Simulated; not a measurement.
# Random alloy of the tetragonal HfO2 with Si on Hf sites line, x = 0.1562 (96 atoms), relaxed: mesh and functional compared

Which bonds does the relaxation leave, and how do the Kohn-Sham gap, forces and pressure change with k-mesh and functional?

Calculated with an electronic-structure code: Kohn-Sham DFT, PBE, PAW (set soft_2), plane waves; cutoff 420 eV, k-mesh 2×2×2, fermi-dirac smearing of 0.025 eV.

**The cell**

The cell holds 96 atoms: 27 Hf, 5 Si and 64 O. Its edges and angles: a = 10.043 Å, b = 10.043 Å, c = 10.346 Å, α = 90.0°, β = 90.0°, γ = 90.0°. It derives from HfO2 (tetragonal HfO2 with Si on Hf sites) and SiO2, repeated 2×2×2. Tetragonal HfO2 with Si on Hf sites: 96 atoms, 5 of 32 Hf sites given to Si at random, cell and internal coordinates interpolated linearly between the end members (Vegard's rule); not relaxed, displaced by a Gaussian of 0.02 Å. Lattice constants are starting values near those of PBE.

Cell and atoms were relaxed with PBE. The walk converged after 23 steps by the program's count, with a largest force component of 0.0141 eV/Å; it began at an r.m.s. force component of 0.86 eV/Å. The edges went from 10.043, 10.043, 10.346 to 10.078, 10.103, 10.672 Å, and the volume from 10.870 to 11.311 Å³ an atom (+4.1 %).

The input of the reference single point:

```yaml
crystal:
  lattice:
    - [10.07755, 0.03322, -0.00983]
    - [0.03322, 10.10152, 0.18676]
    - [-0.01013, 0.19238, 10.67049]
  atoms:
    - { symbol: Hf, position: [0.24943, 0.36531, 0.11285] }
    - { symbol: Si, position: [0.22634, 0.12563, 0.38495] }
    - { symbol: O, position: [0.15492, 0.02942, 0.04351] }
    - { symbol: O, position: [0.13454, 0.0245, 0.29994] }
    [... 90 atom lines left out ...]
    - { symbol: O, position: [0.65614, 0.76162, 0.94419] }
    - { symbol: O, position: [0.65728, 0.79269, 0.68141] }
kpoints:
  mp_grid: { grid: [2, 2, 2] }
hamiltonian:
  xc: pbe
scf:
  occupations: { method: fermi_dirac, width: 0.025 }
output:
  forces: true
  stress: true
  populations: true
  dos:
    method: { smearing: { sigma: 0.08 } }
    de: 0.05
    projected: { site_lists: { Hf: [Hf], O: [O], Si: [Si] } }
  eigenvalues: true
  write_density: true
  write_potential: true
  volumetric_format: npy
```

**Bonds after relaxation**

Bonds by pair of elements; cutoffs follow the first minimum of g(r), held within bounds set by covalent radii, and pairs that aren't listed don't count as bonded:

```
pair A-B  cutoff (Å)  bonds  mean length (Å)  spread (Å)  shortest (Å)  B about A  A about B
    O-Hf        2.82    191             2.20       0.172          1.94       2.98       7.07
    O-Si        2.16     23             1.75       0.086          1.67      0.359        4.6
```

How many atoms have how many bonded neighbours:

```
element  mean  2   3   4  5  6   7  8
     Hf  7.07  0   0   0  0  4  17  6
      O  3.34  1  40  23  0  0   0  0
     Si   4.6  0   0   3  1  1   0  0
```

**Levels of theory**

Single points at the relaxed geometry:

```
functional  k-mesh  Kohn-Sham gap (eV)  pressure (GPa)  r.m.s. force component (eV/Å)  SCF cycles   time
       PBE   2×2×2               4.246            0.00                          0.004           9  9.7 s
       PBE   3×3×3               4.249            0.00                          0.004           9   18 s
       PBE   1×1×1               4.254            0.04                          0.012           9  3.5 s
     HSE06   1×1×1               5.890           -5.97                          0.110          20   52 s
    r2SCAN   2×2×2               4.765           -5.91                          0.080          10   14 s
    PBEsol   2×2×2               4.159           -6.96                          0.048          10  8.8 s
```

The gap is that between the highest filled and lowest empty Kohn-Sham level on the run's k-points. Cutoffs: 420 eV for PBE, HSE06 and PBEsol; 500 eV for r2SCAN.

**Findings**

The relaxation changed a cell angle by 2.1°, the edge ratios by 2.8 % and moved atoms by 0.42 Å r.m.s., so the cell may have left the structure that it is named for. The Kohn-Sham gap is 4.25 eV with PBE on the 2×2×2 mesh and 4.25 eV on 3×3×3. On the 1×1×1 mesh HSE06 changes the gap by +1.64 eV against PBE. Carrying that shift over to the 3×3×3 mesh gives 4.25 + 1.64 = 5.88 eV, an estimate that takes the shift to be alike at all k-points. On the reference's mesh the gap changes with r2SCAN by +0.52 eV and PBEsol by -0.09 eV. Against the reference the pressure changes with r2SCAN by -5.9 GPa and PBEsol by -7.0 GPa; a negative change means a smaller volume than PBE would take. The denser mesh moves the energy by -0.0 meV/atom and the pressure by -0.00 GPa.

Limits: All single points share the geometry relaxed with PBE. One random arrangement of the atoms on their sites. Spin–orbit coupling is left out, which matters for the levels of the heavy elements. In some runs the program notes that the exchange threshold is loose for the stress and the SCF threshold is loose for the stress.

Measured cost of this study's runs, whether or not they are used above (Hf27Si5O64, 96 atoms), all on 1 × NVIDIA H100 80GB HBM3 with 6 threads of AMD EPYC 7R13 (Zen 3), shared host:

| run | level | k-mesh | cutoff | wall time |
| --- | --- | --- | --- | --- |
| SCF | PBE | 2×2×2 | 420 eV | 4.5 s |
| cell relaxation | PBE | 2×2×2 | 420 eV | 94 s |
| SCF and DOS | PBE | 2×2×2 | 420 eV | 9.7 s |
| SCF and DOS | PBE | 3×3×3 | 420 eV | 18 s |
| SCF and DOS | PBE | 1×1×1 | 420 eV | 3.5 s |
| SCF and DOS | HSE06 | 1×1×1 | 420 eV | 52 s |
| SCF and DOS | r2SCAN | 2×2×2 | 500 eV | 14 s |
| SCF and DOS | PBEsol | 2×2×2 | 420 eV | 8.8 s |

[Logs are printed without paths, hosts, clocks, repeated set-up lines and the standing remarks that a program may print on its own settings, such as how far it seeks lower states.]

[Hosts, paths, dates, database ids (printed as entryN), source tags and the programs' standing remarks are cut or masked in the printed files.]
